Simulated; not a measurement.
# What Be2Ge (model cell, started as cuprite) distorts into

Which phase does Be2Ge (model cell, started as cuprite) fall into along its unstable mode, and how much energy does it gain?

Calculated with an electronic-structure code; DFT LDA, scalar-relativistic, plane waves, PAW.

The structure was built from a prototype and need not be the compound's stable phase.

In doubt: the program warns that the response may not be converged on this k-mesh (step 2), which bears on the force constants and all frequencies.

## (1) Starting point

Symmetry: Pn-3m, No. 224, cubic system. The conventional cell has a = 4.900 Å, b = 4.900 Å, c = 4.900 Å, α = 90.00°, β = 90.00°, γ = 90.00°. Nearest to Ge lie 4 Be at 2.12 Å. Be has 2 Ge at 2.12 Å nearest. Farther neighbours are not listed.

Coordinates:

```cif
data_structure
_symmetry_space_group_name_H-M 'P 1'
_symmetry_Int_Tables_number 1
_cell_length_a 4.8996
_cell_length_b 4.8996
_cell_length_c 4.8996
_cell_angle_alpha 90.000
_cell_angle_beta 90.000
_cell_angle_gamma 90.000
_cell_volume 117.62
loop_
_atom_site_label
_atom_site_type_symbol
_atom_site_fract_x
_atom_site_fract_y
_atom_site_fract_z
_atom_site_occupancy
Ge1 Ge 0.00000 0.00000 0.00000 1
Ge2 Ge 0.50000 0.50000 0.50000 1
Be3 Be 0.25000 0.25000 0.25000 1
Be4 Be 0.75000 0.75000 0.25000 1
Be5 Be 0.75000 0.25000 0.75000 1
Be6 Be 0.25000 0.75000 0.75000 1
```

## (2) Phonons on a q mesh

The cell comes from relaxations at this level that are not shown. Stability and thermal properties need the whole zone. Linear response on a 2×2×2 q mesh gives force constants as far as a supercell of that size would.

File input.yaml:

```yaml
crystal:
  lattice:
    - [4.8996017328, 0.0, 0.0]
    - [0.0, 4.8996017328, 0.0]
    - [0.0, 0.0, 4.8996017328]
  atoms:
    - { symbol: Ge, position: [0.0, 0.0, 0.0] }
    - { symbol: Ge, position: [0.5, 0.5, 0.5] }
    - { symbol: Be, position: [0.25, 0.25, 0.25] }
    - { symbol: Be, position: [0.75, 0.75, 0.25] }
    - { symbol: Be, position: [0.75, 0.25, 0.75] }
    - { symbol: Be, position: [0.25, 0.75, 0.75] }
kpoints:
  mp_grid: { grid: [6, 6, 6] }
hamiltonian:
  xc: lda
scf:
  occupations: { method: fixed }
output:
  eigenvalues: true
phonons:
  method: dfpt
  dielectric: true
  rigid_motions: translations
  raman: true
  qmesh: [2, 2, 2]
  temperatures: { t_max: 1000, t_step: 50 }
  qpath:
    path:
      - [[0.0, 0.0, 0.0], [0.0, 0.5, 0.0], [0.5, 0.5, 0.0], [0.0, 0.0, 0.0], [0.5, 0.5, 0.5], [0.0, 0.5, 0.0]]
      - [[0.5, 0.5, 0.5], [0.5, 0.5, 0.0]]
    npoints: 10
```

Started as:

```bash
$ dft run input.yaml --threads 8 --pin off --max-ram 14336MiB --backend cpu --events-out ev --progress --plain --runs-dir out
```

Numbers of over 12 decimals in the logs are rounded to 6 here.

What it wrote:

```text
Warning: phonons: the dynamical matrix that this run interpolates holds no multipole term above the dipole-dipole one, and a site of this crystal is no centre of inversion, so its interpolated transverse optical and acoustic branches and sound speeds can stay off near Gamma, and the density of states and the thermodynamics with them. What a run solves at a wave vector of phonons.qpoints, Gamma apart, where the deck admits one, is free of this, and under fd what a larger phonons.supercell samples
Engine: dft, aarch64-unknown-linux-gnu
Pseudopotentials: kind: paw
Pseudopotential: Ge, paw, valence charge 14, recommended cutoff 420 eV (normal), Ge.paw
Pseudopotential: Be, paw, valence charge 2, recommended cutoff 420 eV (normal), Be.paw
Functional definition: SPW92
  exchange = slater_x
  correlation = pw_c
Crystal: 6 atoms, lattice volume = 117.620 Å³
Basis set: ecut = 420 eV, 2325 PW (Γ), exchange–correlation on 72×72×72 points (8 copies of the dense FFT grid, shifted against one another)
Bands: 24, of which v1, the nominal top of the filled ones, is band 18 counted from 1 (17 counted from 0)
Symmetry: 48 space group operations
k-points: 68 of 216 (irreducible under 2 space group operations, time reversal used)
Non-local potential: Ge, projectors of the file, l = 0: 2, l = 1: 2, l = 2: 3, l = 3: 1
Non-local potential: Be, projectors of the file, l = 0: 2, l = 1: 2, l = 2: 1
PAW form: soft (Blöchl's): semilocal exchange-correlation on the pseudo side does not see the compensation charge
PAW frozen core: Ge, regenerated for the run's functional, and the local potential with it (the file was generated under x = pbe(κ = 0.804, μ = 0.219515), c = pbe(β = 0.066725))
PAW frozen core: Be, regenerated for the run's functional, and the local potential with it (the file was generated under x = pbe(κ = 0.804, μ = 0.219515), c = pbe(β = 0.066725))
PAW one-centre angular grid: Ge, 590 points (default); XC on 64 Gauss nodes
PAW one-centre angular grid: Be, 110 points (default); XC on 64 Gauss nodes
Initial density: superposition of atomic densities (neutral atoms: chi_scale 0, normalization atom), corrected by the library's trained network
Initial wavefunctions: pseudopotential atomic-orbital guess
Functional: x = slater, c = lda
SCF iter   1: F=—  HF=-8778.650834 eV  |F-HF|=—  |Δ(HF+E_count)|=         —  Δρ=2.74e-3  dr2=1.12e-2  ethr=1.77e-3  ⟨swp⟩=4.7  Hψ=6617  notcnv=0  defer=203
preconditioner: auto → Resta (q_TF=auto, 2.240 Å⁻¹)  ε∞=5.3  [insulator: Δε(μ)=0.472 eV  Ē_g=6.568 eV  n_scr=26 (ndim 8)  ℏωp=13.7 eV  f_vac=0.000  ε∞_Penn≈5.3]
SCF iter   2: F=—  HF=-8778.643305 eV  |F-HF|=—  |Δ(HF+E_count)|=   7.53e-3  Δρ=1.48e-3  dr2=3.20e-3  ethr=3.12e-5  ⟨swp⟩=3.0  Hψ=3507  notcnv=0  defer=266
SCF iter   3: F=—  HF=-8778.642340 eV  |F-HF|=—  |Δ(HF+E_count)|=   9.65e-4  Δρ=4.03e-4  dr2=1.03e-4  ethr=8.89e-6  ⟨swp⟩=3.0  Hψ=2889  notcnv=0  defer=266
SCF iter   4: F=—  HF=-8778.642305 eV  |F-HF|=—  |Δ(HF+E_count)|=   3.46e-5  Δρ=1.12e-4  dr2=1.79e-5  ethr=2.85e-7  ⟨swp⟩=2.0  Hψ=2693  notcnv=0  defer=138
SCF iter   5: F=—  HF=-8778.642287 eV  |F-HF|=—  |Δ(HF+E_count)|=   1.78e-5  Δρ=4.39e-5  dr2=3.23e-6  ethr=4.96e-8  ⟨swp⟩=2.0  Hψ=2744  notcnv=0  defer=111
SCF iter   6: F=—  HF=-8778.642288 eV  |F-HF|=—  |Δ(HF+E_count)|=   8.77e-7  Δρ=1.92e-5  dr2=5.21e-7  ethr=8.98e-9  ⟨swp⟩=1.0  Hψ=1524  notcnv=0  defer=111
SCF iter   7: F=—  HF=-8778.642288 eV  |F-HF|=—  |Δ(HF+E_count)|=   9.48e-8  Δρ=7.34e-6  dr2=3.85e-8  ethr=1.45e-9  ⟨swp⟩=2.0  Hψ=2203  notcnv=0  defer=111
SCF iter   8: F=—  HF=-8778.642288 eV  |F-HF|=—  |Δ(HF+E_count)|=   1.64e-8  Δρ=2.40e-6  dr2=3.07e-9  ethr=1.07e-10  ⟨swp⟩=2.0  Hψ=2203  notcnv=0  defer=111
SCF iter   9: F=-8778.642288 eV  HF=-8778.642288 eV  |F-HF|=8.00e-11  |Δ(HF+E_count)|=   1.68e-9  Δρ=3.11e-7  dr2=5.40e-11  ethr=1.00e-12  ⟨swp⟩=10.3  Hψ=10785  notcnv=0
SCF 1 converged in 9 iterations: F = -8778.642288 eV  dr2 = 5.40e-11
  greatest PAW one-centre occupation: 0.998 electrons in one spin orbital (limit 2), on the Ge atom at site 1 (counted from 0), in its partial waves of l = 2
DFPT response loops at Γ: preconditioner auto → Resta (q_TF=auto, 2.240 Å⁻¹)  ε∞=11.7 (no band partly filled); β = 1.00, the filter's whole step (`scf.mixing.beta` (0.50) is not read by the response loops at its default; to damp them type it under 1.00, their step now; it binds the ground state too); Broyden in place of MSR1
── the response to a field inside a basis, on 8×8×8 k-points: an SCF that follows is theirs, and a resumed run solves both again ──
Bands: 19, of which v1, the nominal top of the filled ones, is band 18 counted from 1 (17 counted from 0)
k-points: 20
Initial density: handed on by an earlier stage of this run
Initial wavefunctions: pseudopotential atomic-orbital guess (no wavefunctions were taken with the density)
Eigensolver: Dense (20 Hₖ)
SCF iter   1: F=—  HF=-8778.637850 eV  |F-HF|=—  |Δ(HF+E_count)|=         —  Δρ=7.55e-5  dr2=2.61e-6  ethr=1.00e-1
preconditioner: auto → Resta (q_TF=auto, 2.240 Å⁻¹)  ε∞=8.4  [insulator: Δε(μ)=0.517 eV  Ē_g=5.050 eV  n_scr=26 (ndim 8)  ℏωp=13.7 eV  f_vac=0.000  ε∞_Penn≈8.4]
SCF iter   2: F=—  HF=-8778.637847 eV  |F-HF|=—  |Δ(HF+E_count)|=   2.39e-6  Δρ=7.04e-5  dr2=2.68e-6  ethr=7.24e-9
SCF iter   3: F=—  HF=-8778.637847 eV  |F-HF|=—  |Δ(HF+E_count)|=   6.96e-9  Δρ=2.02e-5  dr2=2.59e-7  ethr=7.24e-9
SCF iter   4: F=—  HF=-8778.637847 eV  |F-HF|=—  |Δ(HF+E_count)|=   2.04e-7  Δρ=3.02e-6  dr2=1.10e-8  ethr=7.18e-10
SCF iter   5: F=—  HF=-8778.637847 eV  |F-HF|=—  |Δ(HF+E_count)|=   9.29e-9  Δρ=5.85e-7  dr2=5.65e-10  ethr=3.06e-11
SCF iter   6: F=-8778.637847 eV  HF=-8778.637847 eV  |F-HF|=3.64e-12  |Δ(HF+E_count)|=  1.06e-10  Δρ=1.00e-7  dr2=1.38e-11  ethr=1.57e-12
SCF 1 converged in 6 iterations: F = -8778.637847 eV  dr2 = 1.38e-11
  greatest PAW one-centre occupation: 0.998 electrons in one spin orbital (limit 2), on the Ge atom at site 0 (counted from 0), in its partial waves of l = 2
DFPT response loops at Γ: preconditioner auto → Resta (q_TF=auto, 2.240 Å⁻¹)  ε∞=10.8 (no band partly filled); β = 1.00, the filter's whole step (`scf.mixing.beta` (0.50) is not read by the response loops at its default; to damp them type it under 1.00, their step now; it binds the ground state too); Broyden in place of MSR1
DFPT response loops at Γ: mixed as the last ones told, above
[...]
k-point 0: bands = [... 14 lower, 1.3017, 2.8416, 2.8416, 2.8416, 3.2780, 3.2780, 5.7191, 7.6147, ... 2 higher]
  k-point 1: bands = [... 14 lower, 1.3973, 2.2352, 2.7586, 2.7586, 3.4364, 4.1859, 6.4508, 6.9061, ... 2 higher]
  k-point 2: bands = [... 14 lower, 1.6626, 1.6626, 2.5031, 2.5031, 3.9085, 5.7242, 5.8137, 7.1533, ... 2 higher]
  k-point 67: bands = [... 14 lower, 0.5633, 0.6310, 0.6310, 0.6310, 6.4757, 6.4757, 6.4757, 9.0290, ... 2 higher]
--- Phonons (Γ-DFPT): 2 representative perturbations + reference, on 68 of 216 k-points (Σ response iterations 6) ---
  k mesh reduced under 2 symmetry operations, with k and −k counted as one. Each operation leaves every solved perturbation unchanged. A smaller set is not considered because the run solves the response to a homogeneous field
  ASR residual: 1.007e-4 → 0.000e0 eV/Å²; symmetrization residual: 2.589e-6 eV/Å²
  ASR residual per site (eV/Å²): 1.01e-4 1.01e-4 2.43e-5 2.43e-5 2.43e-5 2.43e-5
  Γ frequencies (cm⁻¹): -75.97 -75.97 -75.97 -63.19 -63.19 -63.19 0.00 0.00 0.00 196.97 196.97 196.97 295.35 295.35 725.45 734.01 734.01 734.01
  ε∞ (high-frequency dielectric tensor):
       11.417623    -0.000000     0.000000
       -0.000000    11.417623     0.000000
        0.000000     0.000000    11.417623
  softest optical mode at Γ: -75.97 cm⁻¹; the repairs (sum rule, projections) moved no ω² at Γ by more than (1.70 cm⁻¹)²
  Born effective charges Z* (e; rows j = field, columns β = displacement):
    site 0:
        -2.54552   -0.00000   -0.00000
        -0.00000   -2.54552   -0.00000
         0.00000    0.00000   -2.54552
    site 1:
        -2.54552   -0.00000   -0.00000
        -0.00000   -2.54552   -0.00000
        -0.00000    0.00000   -2.54552
    site 2:
         1.27276    0.45797    0.45797
         0.45797    1.27276    0.45797
         0.45797    0.45797    1.27276
    site 3:
         1.27276    0.45797   -0.45797
         0.45797    1.27276   -0.45797
        -0.45797   -0.45797    1.27276
    site 4:
         1.27276   -0.45797    0.45797
        -0.45797    1.27276   -0.45797
         0.45797   -0.45797    1.27276
    site 5:
         1.27276   -0.45797   -0.45797
        -0.45797    1.27276    0.45797
        -0.45797    0.45797    1.27276
  Z* charge neutrality: 9.448e-4 e pre-enforcement
  solved inside a basis spanned on kpoints, on 8×8×8 k-points transformed towards the longest dipole: ε∞ is read to err by 4.6e-2, Z* by 1.9e-2 e (field_mesh: kpoints solves on kpoints); Z* is corrected for what the basis lacks
  Raman tensors (in the event stream and the table raman_tensors.tsv): an entry may err by 8.2e-1 Å², one of the second-order susceptibility by 1.1e-18 pm/V (basis, points and sum rule); their sum over the sites missed zero by 1.776e-15 Å² ahead of its enforcement
  optical modes at Γ without the LO–TO term, one row a degenerate level:
      ω (cm⁻¹)  modes    IR ((D/Å)²/amu)  static Raman (Å⁴/amu)  depolarisation
        -75.97      3             0.0000                 0.0000               —
        -63.19      3            16.4304                 0.0000               —
        196.97      3             0.0000               308.0227           0.750
        295.35      2             0.0000                 0.0000               —
        725.45      1             0.0000                 0.0000               —
        734.01      3            58.5681                 0.0000               —
  optical modes at Γ + LO–TO along q̂ = [1.0000, 0.0000, 0.0000]:
      ω (cm⁻¹)  modes    IR ((D/Å)²/amu)  static Raman (Å⁴/amu)  depolarisation
        -75.97      3             0.0000                 0.0000               —
        -63.19      2            10.9536                 0.0000               —
         65.02      1             4.8886                 0.0000               —
        196.97      3             0.0000               308.0227           0.750
        295.35      2             0.0000                 0.0000               —
        725.45      1             0.0000                 0.0000               —
        734.01      2            39.0454                 0.0000               —
        755.15      1            20.1109                 0.0000               —
  optical modes at Γ + LO–TO along q̂ = [0.0000, 1.0000, 0.0000]:
      ω (cm⁻¹)  modes    IR ((D/Å)²/amu)  static Raman (Å⁴/amu)  depolarisation
        -75.97      3             0.0000                 0.0000               —
        -63.19      2            10.9536                 0.0000               —
         65.02      1             4.8886                 0.0000               —
        196.97      3             0.0000               308.0227           0.750
        295.35      2             0.0000                 0.0000               —
        725.45      1             0.0000                 0.0000               —
        734.01      2            39.0454                 0.0000               —
        755.15      1            20.1109                 0.0000               —
  optical modes at Γ + LO–TO along q̂ = [0.0000, 0.0000, 1.0000]:
      ω (cm⁻¹)  modes    IR ((D/Å)²/amu)  static Raman (Å⁴/amu)  depolarisation
        -75.97      3             0.0000                 0.0000               —
        -63.19      2            10.9536                 0.0000               —
         65.02      1             4.8886                 0.0000               —
        196.97      3             0.0000               308.0227           0.750
        295.35      2             0.0000                 0.0000               —
        725.45      1             0.0000                 0.0000               —
        734.01      2            39.0454                 0.0000               —
        755.15      1            20.1109                 0.0000               —
--- Phonons (arbitrary-q DFPT): 4 irreducible q on the 2×2×2 mesh ---
  q = [0.0000, 0.0000, 0.0000] (star 1, of the zone-centre solve; hermiticity 3.83e-7, symmetrization 1.83e-7): -75.97 -75.97 -75.97 -63.19 -63.19 -63.19 -0.00 0.00 0.00 196.97 196.97 196.97 295.35 295.35 725.45 734.01 734.01 734.01
  q = [0.0000, 0.0000, -0.5000] (star 3, 4 solved perturbations in 284 linear systems a pass and spin channel, the states on 112 of 216 k-point pairs; hermiticity 1.25e-7, symmetrization 6.45e-13): -61.68 -61.68 -33.16 -33.16 61.26 61.26 125.49 125.49 151.72 151.72 180.69 180.69 199.38 199.38 735.02 735.02 738.76 738.76
  q = [0.0000, -0.5000, -0.5000] (star 3, 4 solved perturbations in 284 linear systems a pass and spin channel, the states on 112 of 216 k-point pairs; hermiticity 2.06e-7, symmetrization 1.52e-13): -70.27 -70.27 -38.27 -38.27 58.87 58.87 73.67 73.67 133.03 133.03 210.65 210.65 211.20 211.20 736.32 736.32 744.79 744.79
  q = [-0.5000, -0.5000, -0.5000] (star 1, 2 solved perturbations in 108 linear systems a pass and spin channel, the states on 68 of 216 k-point pairs; hermiticity 1.37e-7, symmetrization 1.01e-12): -69.44 -69.44 -69.44 -33.76 -33.76 -33.76 109.26 109.26 112.58 112.58 112.58 197.88 197.88 197.88 720.98 738.34 738.34 738.34
  sum rule: each row above includes the acoustic sum rule's correction from the zone centre's row sums; it moved no ω² by more than (1.21 cm⁻¹)²
  mesh force constants: q→R imaginary residual 1.97e-17; ASR residual 1.007e-4 → 0.000e0 eV/Å²; symmetrization residual 8.882e-15 eV/Å²
  interpolated dispersion: 63 rows × 18 modes
  density of states and harmonic sums: on the 14×14×14 q-mesh, interpolated from the force constants of a 2×2×2 supercell (with the dipole–dipole term)
  largest difference from the sums on the solved wave vectors: F 2.31e-1 eV, S 2.93e-4 and C_V 6.21e-5 eV/K
  zero-point energy: 0.267356 eV/cell   skipped modes (ω ≤ 0): 516, of them read as no rigid motion or as one in doubt: 513 (4.153e0 modes/cell left out, lowest -94.90 cm⁻¹)   left out of the sums: 2.31e-1 of the cell's modes: C_V's classical limit lies that fraction below 3 k_B per atom; for a crystal, a wire or a layer, F and S can be off by more, and a phonons.interpolated_qmesh denser along its periods is the remedy for the sampling
[key lines of the parts left out:]
SCF converged after 9 iterations
Free energy (F): -8778.642288 eV
Fermi energy:    2.841594 eV
```

The job ended after 96 s (8 threads of Arm Neoverse V2, shared host; peak memory 2.2 GiB; 11 min of CPU time).

Numbers from this step:

* gap on the k-mesh: 0.4364 eV
* volume per atom: 19.60 Å³
* sum-rule residual before enforcement: 1.01e-4 eV/Å²
* miss of the charge sum rule: 9.45e-4 e
* estimated error of the dielectric tensor: 0.04578
* estimated error of the Born charges: 0.01894 e
* lowest frequency on the path: -95.12 cm⁻¹
* point group: m-3m
* highest frequency on the path or at a solved wavevector: 755.2 cm⁻¹
* highest optical mode at the zone centre (no LO-TO term): 734.0 cm⁻¹
* lowest optical zone-centre mode: -75.97 cm⁻¹
* mean high-frequency dielectric constant: 11.42
* largest Born charge (third of the trace): -2.546 e
* top of the zone-centre spectrum with the field: 755.1 cm⁻¹
* lowest mode on the q mesh (acoustic modes at Γ apart): -75.97 cm⁻¹

Frequencies (cm⁻¹) solved at each irreducible wavevector; negative means imaginary. Frequencies by wavevector, by row:

| q in reciprocal lattice units | star | mode 1 | mode 2 | mode 3 | mode 4 | mode 16 | mode 17 | mode 18 |
| --- | --- | --- | --- | --- | --- | --- | --- | --- |
| 0 0 0 | 1 | -76 | -76 | -76 | -63.2 | 734 | 734 | 734 |
| 0 0 -0.5 | 3 | -61.7 | -61.7 | -33.2 | -33.2 | 735 | 738.8 | 738.8 |
| 0 -0.5 -0.5 | 3 | -70.3 | -70.3 | -38.3 | -38.3 | 736.3 | 744.8 | 744.8 |
| -0.5 -0.5 -0.5 | 1 | -69.4 | -69.4 | -69.4 | -33.8 | 738.3 | 738.3 | 738.3 |

Interpolated from a 2×2×2 q mesh, with the LO-TO term (at Γ the limit along the path; where Γ stands inside the path, tables give the limit on arrival). Phonon branches along the path, in cm⁻¹:

| point | branch 1 | branch 2 | branch 3 | branch 4 | branch 15 | branch 16 | branch 17 | branch 18 |
| --- | --- | --- | --- | --- | --- | --- | --- | --- |
| Γ | -76 | -76 | -76 | -63 | 725 | 734 | 734 | 755 |
| halfway | -66 | -66 | -46 | -46 | 729 | 734 | 734 | 750 |
| X | -62 | -62 | -33 | -33 | 735 | 735 | 739 | 739 |
| halfway | -71 | -71 | -27 | -27 | 735 | 735 | 742 | 742 |
| M | -70 | -70 | -38 | -38 | 736 | 736 | 745 | 745 |
| halfway | -95 | -46 | -43 | -26 | 731 | 734 | 737 | 748 |
| Γ | -76 | -76 | -76 | -63 | 725 | 734 | 734 | 755 |
| halfway | -73 | -73 | -71 | 19 | 733 | 737 | 737 | 744 |
| R | -69 | -69 | -69 | -34 | 721 | 738 | 738 | 738 |
| halfway | -68 | -55 | -49 | -42 | 735 | 737 | 739 | 740 |
| X | -62 | -62 | -33 | -33 | 735 | 735 | 739 | 739 |
| jump to R | -69 | -69 | -69 | -34 | 721 | 738 | 738 | 738 |
| halfway | -62 | -62 | -48 | -48 | 732 | 737 | 737 | 742 |
| M | -70 | -70 | -38 | -38 | 736 | 736 | 745 | 745 |

Symmetry leaves 4 wavevectors to solve. The lowest mode among them, the acoustic zeros apart, lies at Γ and is imaginary, 76.0i cm⁻¹, so the energy falls along it. Between them the interpolated path dips to 95i cm⁻¹.

The log warns of the k mesh: “the force constants stand on the 6×6×6 k-mesh, whose period is 10.48 times the interband length at k = (0.0000, 0.0000, 0.0000), direct gap 0.436 eV, under 14: take them and everything formed from them as unconverged”.

## (3) The mode frozen in, largest atomic shift 0 Å

The mode followed lies at Γ with frequency 76.0i cm⁻¹ and is 3-fold degenerate, the softest among the wavevectors solved. At small amplitude the distorted cell has space group no. 118 by a symmetry search on the positions. The undistorted cell that holds it gives the zero of energy on the same k mesh.

input.yaml, the sections that differ from step 2:

```yaml
scf:
  occupations: { method: gaussian, width: 0.02 }
output:
  forces: true
  stress: true
  eigenvalues: true
# crystal, kpoints, hamiltonian: as in step 2
# phonons: removed
```

What it wrote:

```text
[...]
Crystal: 6 atoms, lattice volume = 117.620 Å³
Basis set: ecut = 420 eV, 2325 PW (Γ)
Bands: 24, of which v1, the nominal top of the filled ones, is band 18 counted from 1 (17 counted from 0)
Symmetry: 48 space group operations
[...]
k-points: 20 of 216
[...]
k-point 0: bands = [... 14 lower, 1.3016, 2.8416, 2.8416, 2.8416, 3.2780, 3.2780, 5.7191, 7.6147, ... 1 higher]
  k-point 1: bands = [... 14 lower, 1.3973, 2.2352, 2.7586, 2.7586, 3.4364, 4.1859, 6.4508, 6.9061, ... 1 higher]
  k-point 2: bands = [... 14 lower, 1.6626, 1.6626, 2.5031, 2.5031, 3.9085, 5.7242, 5.8137, 7.1533, ... 1 higher]
  k-point 19: bands = [... 14 lower, 0.5633, 0.6310, 0.6310, 0.6310, 6.4757, 6.4757, 6.4757, 9.0290, ... 1 higher]
[key lines of the parts left out:]
SCF converged after 7 iterations
Free energy (F): -8778.642281 eV
Fermi energy:    3.059971 eV
P = ⅓ Tr σ = 0.0001 GPa (0.001 kbar)
```

Elapsed: 1.1 s, on 8 threads; peak memory 0.46 GiB; 4 s of CPU time.

This step gave:

- pressure: 1.00e-4 GPa
- energy from the undistorted cell: 0 meV/atom

At this level the gap is 0.44 eV on the k-mesh of the self-consistent run, which can miss the band edges.

[end of part 1 of 3]

[Logs are printed without paths, hosts, clocks, repeated set-up lines and the standing remarks that a program may print on its own settings, such as how far it seeks lower states.]

[Hosts, paths, dates, database ids (printed as entryN), source tags and the programs' standing remarks are cut or masked in the printed files.]
